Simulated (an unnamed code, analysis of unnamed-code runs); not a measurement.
# Li2CdCl4 (Imma), nudged elastic band: H transfer from Cl to Cl (q = +1)

Wanted: path and barrier of a jump of H in Li2CdCl4 (Imma) at charge +1. The case: H transfer from Cl to Cl, in a cell of 56 host atoms with 1 H put in.

Main program and level: unnamed code; plane-wave PAW DFT, PBEsol; nudged elastic band between two relaxed defect structures at fixed charge in a uniform background.

### 1. Starting point

The cell holds 57 atoms: 16 Li, 8 Cd, 32 Cl and 1 H. Its edges and angles: a = 12.949 Å, b = 12.809 Å, c = 10.609 Å, α = 66.4°, β = 65.0°, γ = 48.6°. It derives from Li2CdCl4 (space group Imma). Nearest the centre at fractional (0.752, 0.502, 0.498): H57 at 0.46 Å, Cl27 at 1.76 Å, Cl36 at 1.76 Å, Li8 at 1.85 Å, Li11 at 1.85 Å, Cl39 at 3.13 Å, Cl32 at 3.13 Å, Cd20 at 3.21 Å. The cell carries charge +1.

The cell's shortest repeat is 10.6 Å.

### 2. Relaxation of the start point, charge +1

The ends come first: from an unrelaxed start the top is counted from too high an energy, and the barrier comes out too low. Small random displacements break the symmetry of the ideal sites, so that the defect can distort if it gains by it. The charge of +1 is set by the electron count, and a uniform background keeps the cell neutral.

qp1_c56k1s.start/input.yaml reads:

```yaml
crystal:
  lattice:
    - [0.0, 7.62069283, 10.46883193]
    - [7.38022985, 0.0, 10.46883193]
    - [7.38022985, 7.62069283, 0.0]
  atoms:
    - { symbol: Li, position: [0.1960546, 0.4460546, 0.0539454] }
    - { symbol: Li, position: [0.4460546, 0.6960546, 0.3039454] }
    - { symbol: Li, position: [0.6960546, 0.9460546, 0.5539454] }
    - { symbol: Li, position: [0.9460546, 0.1960546, 0.8039454] }
    - { symbol: Li, position: [0.125, 0.625, 0.625] }
    - { symbol: Li, position: [0.375, 0.875, 0.875] }
    - { symbol: Li, position: [0.625, 0.125, 0.125] }
    - { symbol: Li, position: [0.875, 0.375, 0.375] }
    - { symbol: Li, position: [0.125, 0.125, 0.125] }
    - { symbol: Li, position: [0.375, 0.375, 0.375] }
    - { symbol: Li, position: [0.625, 0.625, 0.625] }
    - { symbol: Li, position: [0.875, 0.875, 0.875] }
    - { symbol: Li, position: [0.0539454, 0.8039454, 0.1960546] }
    - { symbol: Li, position: [0.3039454, 0.0539454, 0.4460546] }
    - { symbol: Li, position: [0.5539454, 0.3039454, 0.6960546] }
    - { symbol: Li, position: [0.8039454, 0.5539454, 0.9460546] }
    - { symbol: Cd, position: [0.0, 0.0, 0.5] }
    - { symbol: Cd, position: [0.25, 0.25, 0.75] }
    - { symbol: Cd, position: [0.5, 0.5, 0.0] }
    - { symbol: Cd, position: [0.75, 0.75, 0.25] }
    - { symbol: Cd, position: [0.0, 0.5, 0.5] }
    - { symbol: Cd, position: [0.25, 0.75, 0.75] }
    - { symbol: Cd, position: [0.5, 0.0, 0.0] }
    - { symbol: Cd, position: [0.75, 0.25, 0.25] }
    - { symbol: Cl, position: [0.13698115, 0.11817837, 0.88182163] }
    - { symbol: Cl, position: [0.38698115, 0.36817837, 0.13182163] }
    - { symbol: Cl, position: [0.63698115, 0.61817837, 0.38182163] }
    - { symbol: Cl, position: [0.88698115, 0.86817837, 0.63182163] }
    - { symbol: Cl, position: [0.2465624, 0.74965379, 0.5034376] }
    - { symbol: Cl, position: [0.4965624, 0.99965379, 0.7534376] }
    - { symbol: Cl, position: [0.7465624, 0.24965379, 0.0034376] }
    - { symbol: Cl, position: [0.9965624, 0.49965379, 0.2534376] }
    - { symbol: Cl, position: [0.11817837, 0.63698115, 0.86301885] }
    - { symbol: Cl, position: [0.36817837, 0.88698115, 0.11301885] }
    - { symbol: Cl, position: [0.61817837, 0.13698115, 0.36301885] }
    - { symbol: Cl, position: [0.86817837, 0.38698115, 0.61301885] }
    - { symbol: Cl, position: [0.24965379, 0.2465624, 0.00034621] }
    - { symbol: Cl, position: [0.49965379, 0.4965624, 0.25034621] }
    - { symbol: Cl, position: [0.74965379, 0.7465624, 0.50034621] }
    - { symbol: Cl, position: [0.99965379, 0.9965624, 0.75034621] }
    - { symbol: Cl, position: [0.00034621, 0.0034376, 0.24965379] }
    - { symbol: Cl, position: [0.25034621, 0.2534376, 0.49965379] }
    - { symbol: Cl, position: [0.50034621, 0.5034376, 0.74965379] }
    - { symbol: Cl, position: [0.75034621, 0.7534376, 0.99965379] }
    - { symbol: Cl, position: [0.13182163, 0.61301885, 0.38698115] }
    - { symbol: Cl, position: [0.38182163, 0.86301885, 0.63698115] }
    - { symbol: Cl, position: [0.63182163, 0.11301885, 0.88698115] }
    - { symbol: Cl, position: [0.88182163, 0.36301885, 0.13698115] }
    - { symbol: Cl, position: [0.0034376, 0.50034621, 0.7465624] }
    - { symbol: Cl, position: [0.2534376, 0.75034621, 0.9965624] }
    - { symbol: Cl, position: [0.5034376, 0.00034621, 0.2465624] }
    - { symbol: Cl, position: [0.7534376, 0.25034621, 0.4965624] }
    - { symbol: Cl, position: [0.11301885, 0.13182163, 0.36817837] }
    - { symbol: Cl, position: [0.36301885, 0.38182163, 0.61817837] }
    - { symbol: Cl, position: [0.61301885, 0.63182163, 0.86817837] }
    - { symbol: Cl, position: [0.86301885, 0.88182163, 0.11817837] }
    - { symbol: H, position: [0.721293, 0.53221, 0.46779] }
total_charge: 1
basis:
  ecutwfc: 420
  xc_grid: 2
hamiltonian:
  xc: pbesol
kpoints:
  mp_grid: { grid: [1, 1, 1], shift: [0.25, 0.25, 0.25] }
scf:
  occupations: { method: fixed }
  max_iter: 150
output:
  forces: true
relax:
  f_tol: 0.02
  max_steps: 70
  random_displacement: { amplitude: 0.03, seed: 6794 }
```

Started as:

```bash
$ dft run input.yaml --threads 32 --pin off --max-ram 84787MiB --backend cuda --events-out ev --progress --plain --runs-dir out --max-vram 78GiB
```

Numbers of over 12 decimals in the logs are rounded to 6 here.

Output:

```text
[... repeated set-up lines and file paths are left out, and long positions are rounded to six places ...]
The last accepted step is kept in <dir> (removed where the run ends without a failure and the disk answers)
Engine: dft, aarch64-unknown-linux-gnu
Pseudopotentials: kind: paw
Pseudopotential: Li, paw, valence charge 3, recommended cutoff 420 eV (normal), Li.paw
Pseudopotential: Cd, paw, valence charge 20, recommended cutoff 420 eV (normal), Cd.paw
Pseudopotential: Cl, paw, valence charge 7, recommended cutoff 420 eV (normal), Cl.paw
Pseudopotential: H, paw, valence charge 1, recommended cutoff 420 eV (normal), H.paw
Functional definition: PBEsol
  exchange = pbesol_x
  correlation = pbesol_c
[...]
Crystal: 57 atoms, lattice volume = 1177.586 Å³
Basis set: ecut = 420 eV, 23051 PW (Γ), exchange–correlation on 180×180×144 points (8 copies of the dense FFT grid, shifted against one another)
Bands: 273, of which v1, the nominal top of the filled ones, is band 216 counted from 1 (215 counted from 0)
Symmetry: 1 space group operations
k-points: 1
Non-local potential: Li, projectors of the file, l = 0: 3, l = 1: 2, l = 2: 1
Non-local potential: Cd, projectors of the file, l = 0: 3, l = 1: 2, l = 2: 2, l = 3: 1
Non-local potential: Cl, projectors of the file, l = 0: 2, l = 1: 2, l = 2: 2
Non-local potential: H, projectors of the file, l = 0: 2, l = 1: 1
PAW form: soft (Blöchl's): semilocal exchange-correlation on the pseudo side does not see the compensation charge
PAW frozen core: Cd, regenerated for the run's functional, and the local potential with it (the file was generated under x = pbe(κ = 0.804, μ = 0.219515), c = pbe(β = 0.066725))
PAW frozen core: Cl, regenerated for the run's functional, and the local potential with it (the file was generated under x = pbe(κ = 0.804, μ = 0.219515), c = pbe(β = 0.066725))
PAW one-centre angular grid: Li, 110 points (default); XC on 64 Gauss nodes
PAW one-centre angular grid: Cd, 590 points (default); XC on 64 Gauss nodes
PAW one-centre angular grid: Cl, 110 points (default); XC on 64 Gauss nodes
PAW one-centre angular grid: H, 110 points (default); XC on 64 Gauss nodes
Initial density: superposition of atomic densities (neutral atoms scaled as one to the charged cell's electrons: chi_scale 0, normalization atom), corrected by the library's trained network
Initial wavefunctions: pseudopotential atomic-orbital guess
[...]
Functional: x = pbesol(κ = 0.804, μ = 0.123457), c = pbesol(β = 0.046)
SCF iter   1: F=—  HF=-102769.260080 eV  |F-HF|=—  |Δ(HF+E_count)|=         —  Δρ=6.12e-3  dr2=8.98e-1  ethr=1.77e-3  ⟨swp⟩=5.0  Hψ=831  notcnv=0  defer=55
preconditioner: auto → Resta (q_TF=auto, 2.308 Å⁻¹)  ε∞=3.4  [insulator: Δε(μ)=3.712 eV  Ē_g=12.854 eV  n_scr=242 (ndim 8)  ℏωp=19.8 eV  f_vac=0.060  ε∞_Penn≈3.4]
SCF iter   2: F=—  HF=-102768.988937 eV  |F-HF|=—  |Δ(HF+E_count)|=   2.71e-1  Δρ=1.85e-3  dr2=9.70e-2  ethr=2.08e-4  ⟨swp⟩=3.0  Hψ=427  notcnv=0  defer=55
[...]
SCF iter   6: F=-102768.961913 eV  HF=-102768.961912 eV  |F-HF|=1.82e-6  |Δ(HF+E_count)|=   2.15e-5  Δρ=1.60e-5  dr2=3.96e-6  ethr=2.31e-9  ⟨swp⟩=4.0  Hψ=877  notcnv=0
SCF 1 converged in 6 iterations: F = -102768.961913 eV  dr2 = 3.96e-6
  greatest PAW one-centre occupation: 1.000 electrons in one spin orbital (limit 2), on the Cd atom at site 19 (counted from 0), in its partial waves of l = 0
relax step   1: F+E_penalty+E_count = -102768.96191347 eV  Δ(F+E_penalty+E_count) = +0.000e0 eV  max|allowed force component| = 2.372e0 eV/Å  Δτ_max = 0.0000 Å  (6 SCF iters, dr2 threshold 1.00e-5 eV, accepted)
[...]
iter 1 solved again at ethr=1.49e-4 eV; its pass at ethr=3.10e-3 eV (dr2=6.42e-1 eV) is discarded
SCF iter   1: F=—  HF=-102770.053971 eV  |F-HF|=—  |Δ(HF+E_count)|=         —  Δρ=7.71e-3  dr2=6.35e-1  ethr=1.49e-4  ⟨swp⟩=2.0  Hψ=845  notcnv=0  defer=53
SCF iter   2: F=—  HF=-102769.857941 eV  |F-HF|=—  |Δ(HF+E_count)|=   1.96e-1  Δρ=2.85e-3  dr2=7.34e-2  ethr=1.47e-4  ⟨swp⟩=3.0  Hψ=437  notcnv=0  defer=55
[...]
SCF 2 converged in 5 iterations: F = -102769.851204 eV  dr2 = 3.72e-5
[...]
SCF 3 converged in 5 iterations: F = -102770.171556 eV  dr2 = 2.92e-5
[...]
SCF 4 converged in 5 iterations: F = -102770.211366 eV  dr2 = 3.49e-6
[...]
SCF 5 converged in 7 iterations: F = -102770.216991 eV  dr2 = 1.31e-8
[...]
SCF 6 converged in 5 iterations: F = -102770.225046 eV  dr2 = 8.11e-7
[...]
SCF 7 converged in 7 iterations: F = -102770.226735 eV  dr2 = 1.85e-8
[...]
SCF 8 converged in 6 iterations: F = -102770.228200 eV  dr2 = 3.91e-8
[...]
SCF 9 converged in 6 iterations: F = -102770.228506 eV  dr2 = 2.17e-8
[...]
SCF converged after 6 iterations
[...]
atoms:
    - { symbol: Li, position: [0.199206, 0.444434, 0.049283] }
    - { symbol: Li, position: [0.408992, 0.703496, 0.296867] }
    - { symbol: Li, position: [0.692610, 0.950982, 0.555946] }
    - { symbol: Li, position: [0.941718, 0.195900, 0.804530] }
    - { symbol: Li, position: [0.123535, 0.623746, 0.628120] }
    - { symbol: Li, position: [0.367636, 0.880845, 0.879517] }
    - { symbol: Li, position: [0.623545, 0.128787, 0.122157] }
    - { symbol: Li, position: [0.919856, 0.343658, 0.345969] }
    - { symbol: Li, position: [0.127767, 0.120699, 0.119515] }
    - { symbol: Li, position: [0.375122, 0.372160, 0.376563] }
    - { symbol: Li, position: [0.609133, 0.654482, 0.656527] }
    - { symbol: Li, position: [0.874226, 0.878147, 0.871489] }
    - { symbol: Li, position: [0.056599, 0.804440, 0.195727] }
    - { symbol: Li, position: [0.310058, 0.052016, 0.446184] }
    - { symbol: Li, position: [0.554218, 0.306142, 0.694096] }
    - { symbol: Li, position: [0.808023, 0.553888, 0.948241] }
    - { symbol: Cd, position: [-0.002212, -0.001601, 0.501565] }
    - { symbol: Cd, position: [0.249557, 0.250004, 0.750322] }
    - { symbol: Cd, position: [0.497444, 0.498702, 0.001880] }
    - { symbol: Cd, position: [0.761301, 0.757756, 0.242410] }
    - { symbol: Cd, position: [0.000982, 0.504392, 0.495896] }
    - { symbol: Cd, position: [0.247367, 0.750326, 0.754850] }
    - { symbol: Cd, position: [0.500538, 0.002189, -0.001959] }
    - { symbol: Cd, position: [0.752278, 0.245375, 0.250016] }
    - { symbol: Cl, position: [0.132959, 0.121381, 0.878925] }
    - { symbol: Cl, position: [0.385715, 0.366482, 0.132779] }
    - { symbol: Cl, position: [0.638602, 0.612763, 0.387457] }
    - { symbol: Cl, position: [0.884704, 0.867539, 0.633804] }
    - { symbol: Cl, position: [0.243734, 0.747629, 0.509613] }
    - { symbol: Cl, position: [0.495234, 0.999083, 0.754790] }
    - { symbol: Cl, position: [0.745526, 0.252235, 0.002263] }
    - { symbol: Cl, position: [0.995018, 0.501707, 0.252045] }
    - { symbol: Cl, position: [0.115526, 0.638232, 0.864277] }
    - { symbol: Cl, position: [0.367308, 0.889209, 0.111027] }
    - { symbol: Cl, position: [0.617795, 0.135928, 0.362083] }
    - { symbol: Cl, position: [0.849886, 0.402508, 0.597826] }
    - { symbol: Cl, position: [0.248615, 0.245871, 0.000780] }
    - { symbol: Cl, position: [0.500417, 0.491018, 0.252262] }
    - { symbol: Cl, position: [0.748105, 0.748662, 0.498107] }
    - { symbol: Cl, position: [0.999493, 0.998509, 0.747587] }
    - { symbol: Cl, position: [0.002631, 0.001930, 0.250260] }
    - { symbol: Cl, position: [0.243487, 0.256264, 0.500805] }
    - { symbol: Cl, position: [0.501057, 0.507946, 0.748717] }
    - { symbol: Cl, position: [0.749680, 0.752630, 1.006938] }
    - { symbol: Cl, position: [0.133106, 0.614600, 0.385761] }
    - { symbol: Cl, position: [0.378485, 0.866166, 0.641263] }
    - { symbol: Cl, position: [0.631826, 0.114330, 0.885952] }
    - { symbol: Cl, position: [0.885660, 0.358945, 0.134193] }
    - { symbol: Cl, position: [-0.000102, 0.499980, 0.743652] }
    - { symbol: Cl, position: [0.254255, 0.750476, 0.997894] }
    - { symbol: Cl, position: [0.508846, -0.006277, 0.247092] }
    - { symbol: Cl, position: [0.757205, 0.251994, 0.491952] }
    - { symbol: Cl, position: [0.126919, 0.117010, 0.366739] }
    - { symbol: Cl, position: [0.361969, 0.381079, 0.619221] }
    - { symbol: Cl, position: [0.610337, 0.633539, 0.883261] }
    - { symbol: Cl, position: [0.868318, 0.889946, 0.110309] }
    - { symbol: H, position: [0.723325, 0.514109, 0.486176] }
```

The job ended after 5.2 s (1 × NVIDIA GB200 with 32 threads of Arm Neoverse V2, shared host; peak memory 1.3 GiB; 23 s of CPU time).

The steps of the relaxation:

```
step  energy less that of the first step (eV)  largest force component (eV/Å)
   1                                   0.0000                          2.3724
   2                                  -0.8893                          1.4727
   3                                  -1.2096                          0.3330
   4                                  -1.2495                          0.0675
   5                                  -1.2551                          0.2847
   6                                  -1.2631                          0.0389
   7                                  -1.2648                          0.0432
   8                                  -1.2663                          0.0215
   9                                  -1.2666                          0.0090
```

The atoms that moved most (Å, from the sites as typed, ahead of the random displacement, the mean shift of all atoms taken out):

```
atom      dx      dy      dz  length
Li11   0.448   0.121   0.143   0.486
 Li8  -0.448   0.122   0.142   0.485
 Li2   0.001  -0.335  -0.309   0.456
Cl36   0.000  -0.254  -0.028   0.255
 H57   0.000   0.157  -0.167   0.230
Cd20  -0.001   0.030   0.200   0.202
Cl53  -0.122   0.097  -0.009   0.156
Cl55   0.122   0.096  -0.009   0.156
```

Neighbours of H57 at the end:

```
atom  distance (Å)
Cl27         1.406
Cl36         1.822
 Li8         2.348
Li11         2.349
Cl52         3.063
Cl43         3.065
Cl39         3.280
Cl32         3.280
Cd20         3.339
```

Numbers from this step:

```yaml
free_energy: -102770.2285 eV
r_m_s_move_of_the_farther_half_of_the_atoms: 0.04834 Å
largest_move_from_the_ideal_geometry_of_this_structure_a_common_shift_of_the_far_atoms_taken_out: 0.4871 Å
```

The relaxation gained 1.267 eV and ended with a largest force component of 0.0090 eV/Å.

### 3. Relaxation of the end point, charge +1

The end point is relaxed in the same cell and settings, so that the two energies compare. Atoms more than 3.2 Å from the middle of the hop start where the first relaxation left them, the nearer ones on or close to their ideal places, with small random displacements.

qp1_c56k1s.end/input.yaml reads:

```yaml
crystal:
  lattice:
    - [0.0, 7.62069283, 10.46883193]
    - [7.38022985, 0.0, 10.46883193]
    - [7.38022985, 7.62069283, 0.0]
  atoms:
    - { symbol: Li, position: [0.19923318, 0.44371869, 0.04972511] }
    - { symbol: Li, position: [0.40901921, 0.70278066, 0.2973089] }
[... 1 atom line left out ...]
    - { symbol: Li, position: [0.94174482, 0.19518406, 0.8049713] }
[... 3 atom lines left out ...]
    - { symbol: Li, position: [0.875, 0.375, 0.375] }
[... 2 atom lines left out ...]
    - { symbol: Li, position: [0.625, 0.625, 0.625] }
[... 8 atom lines left out ...]
    - { symbol: Cd, position: [0.76132784, 0.75704053, 0.24285162] }
    - { symbol: Cd, position: [0.00100852, 0.50367649, 0.49633801] }
[... 5 atom lines left out ...]
    - { symbol: Cl, position: [0.63698115, 0.61817837, 0.38182163] }
[... 4 atom lines left out ...]
    - { symbol: Cl, position: [0.9965624, 0.49965379, 0.2534376] }
[... 3 atom lines left out ...]
    - { symbol: Cl, position: [0.86817837, 0.38698115, 0.61301885] }
[... 2 atom lines left out ...]
    - { symbol: Cl, position: [0.74965379, 0.7465624, 0.50034621] }
[... 3 atom lines left out ...]
    - { symbol: Cl, position: [0.50108339, 0.5072306, 0.74915916] }
[... 8 atom lines left out ...]
    - { symbol: Cl, position: [0.75723196, 0.25127853, 0.49239383] }
[... 4 atom lines left out ...]
    - { symbol: H, position: [0.78221, 0.471293, 0.528707] }
total_charge: 1
basis:
  ecutwfc: 420
  xc_grid: 2
hamiltonian:
  xc: pbesol
kpoints:
  mp_grid: { grid: [1, 1, 1], shift: [0.25, 0.25, 0.25] }
scf:
  occupations: { method: fixed }
  max_iter: 150
output:
  forces: true
relax:
  f_tol: 0.02
  max_steps: 70
  random_displacement: { amplitude: 0.01, seed: 6794 }
```

Output:

```text
[...]
Crystal: 57 atoms, lattice volume = 1177.586 Å³
Basis set: ecut = 420 eV, 23051 PW (Γ), exchange–correlation on 180×180×144 points (8 copies of the dense FFT grid, shifted against one another)
Bands: 273, of which v1, the nominal top of the filled ones, is band 216 counted from 1 (215 counted from 0)
Symmetry: 1 space group operations
k-points: 1
[...]
SCF iter   1: F=—  HF=-102769.324801 eV  |F-HF|=—  |Δ(HF+E_count)|=         —  Δρ=6.09e-3  dr2=8.91e-1  ethr=1.77e-3  ⟨swp⟩=5.0  Hψ=831  notcnv=0  defer=55
[...]
SCF iter   2: F=—  HF=-102769.056008 eV  |F-HF|=—  |Δ(HF+E_count)|=   2.69e-1  Δρ=1.81e-3  dr2=9.27e-2  ethr=2.06e-4  ⟨swp⟩=3.0  Hψ=427  notcnv=0  defer=55
[...]
SCF iter   6: F=-102769.031101 eV  HF=-102769.031099 eV  |F-HF|=1.66e-6  |Δ(HF+E_count)|=   2.24e-5  Δρ=1.62e-5  dr2=4.16e-6  ethr=2.31e-9  ⟨swp⟩=4.0  Hψ=837  notcnv=0
[...]
- { symbol: Cd, position: [0.251203, 0.250436, 0.749704] }
    - { symbol: Cd, position: [0.494794, 0.501875, 0.002760] }
    - { symbol: Cd, position: [0.754439, 0.751448, 0.248538] }
    - { symbol: Cd, position: [0.007012, 0.510852, 0.489257] }
    - { symbol: Cd, position: [0.247414, 0.748241, 0.752968] }
    - { symbol: Cd, position: [0.499331, -0.000229, 0.000299] }
    - { symbol: Cd, position: [0.748550, 0.246999, 0.251889] }
    - { symbol: Cl, position: [0.138446, 0.117307, 0.882818] }
    - { symbol: Cl, position: [0.384963, 0.367767, 0.134663] }
    - { symbol: Cl, position: [0.651073, 0.600763, 0.399215] }
    - { symbol: Cl, position: [0.887299, 0.865481, 0.632349] }
    - { symbol: Cl, position: [0.247421, 0.749222, 0.505286] }
    - { symbol: Cl, position: [0.495123, 0.998552, 0.755206] }
    - { symbol: Cl, position: [0.740673, 0.250380, 0.006257] }
    - { symbol: Cl, position: [0.997661, 0.498261, 0.255257] }
[...]
- { symbol: Cl, position: [0.116494, 0.127197, 0.365078] }
    - { symbol: Cl, position: [0.363386, 0.381581, 0.618556] }
    - { symbol: Cl, position: [0.608578, 0.635067, 0.872950] }
    - { symbol: Cl, position: [0.864434, 0.883622, 0.116442] }
    - { symbol: H, position: [0.760014, 0.477591, 0.522503] }
[key lines of the parts left out:]
SCF converged after 2 iterations
```

Run time: 4.5 s. Hardware: 1 × NVIDIA GB200 with 32 threads; peak memory 1.3 GiB; 22 s of CPU time.

The steps of the relaxation:

```
step  energy less that of the first step (eV)  largest force component (eV/Å)
   1                                   0.0000                          1.8830
   2                                  -0.7962                          1.4920
   3                                  -1.1164                          0.5441
   4                                  -1.1531                          0.6818
   5                                  -1.1861                          0.0664
   6                                  -1.1917                          0.0423
   7                                  -1.1924                          0.0553
   8                                  -1.1952                          0.0183
   9                                  -1.1952                          0.0183
```

The atoms that moved most (Å, from the sites as typed, ahead of the random displacement):

```
atom      dx      dy      dz  length
Li11   0.448  -0.098   0.137   0.479
 Li8  -0.447  -0.097   0.134   0.477
 Li2  -0.001   0.338   0.249   0.420
 Li4  -0.001   0.328  -0.235   0.404
 H57   0.000  -0.216  -0.166   0.272
Cl27  -0.001   0.240  -0.035   0.243
Cd21   0.000  -0.008   0.138   0.138
Cd20   0.000  -0.009  -0.130   0.131
```

Neighbours of H57 at the end:

```
atom  distance (Å)
Cl36         1.425
Cl27         1.776
 Li8         2.333
Li11         2.335
Cl52         3.074
Cl43         3.076
Cl32         3.267
Cl39         3.269
```

Numbers from this step:

```yaml
free_energy: -102770.2263 eV
r_m_s_move_of_the_farther_half_of_the_atoms: 0.04613 Å
largest_move_from_the_ideal_geometry_of_this_structure_a_common_shift_of_the_far_atoms_taken_out: 0.4807 Å
```

The relaxation gained 1.195 eV and ended with a largest force component of 0.018 eV/Å. The end lies 0.002 eV above the start.

[end of part 1 of 2]

[Logs are printed without paths, hosts, clocks, repeated set-up lines and the standing remarks that a program may print on its own settings, such as how far it seeks lower states.]

[Hosts, paths, dates, database ids (printed as entryN), source tags and the programs' standing remarks are cut or masked in the printed files.]
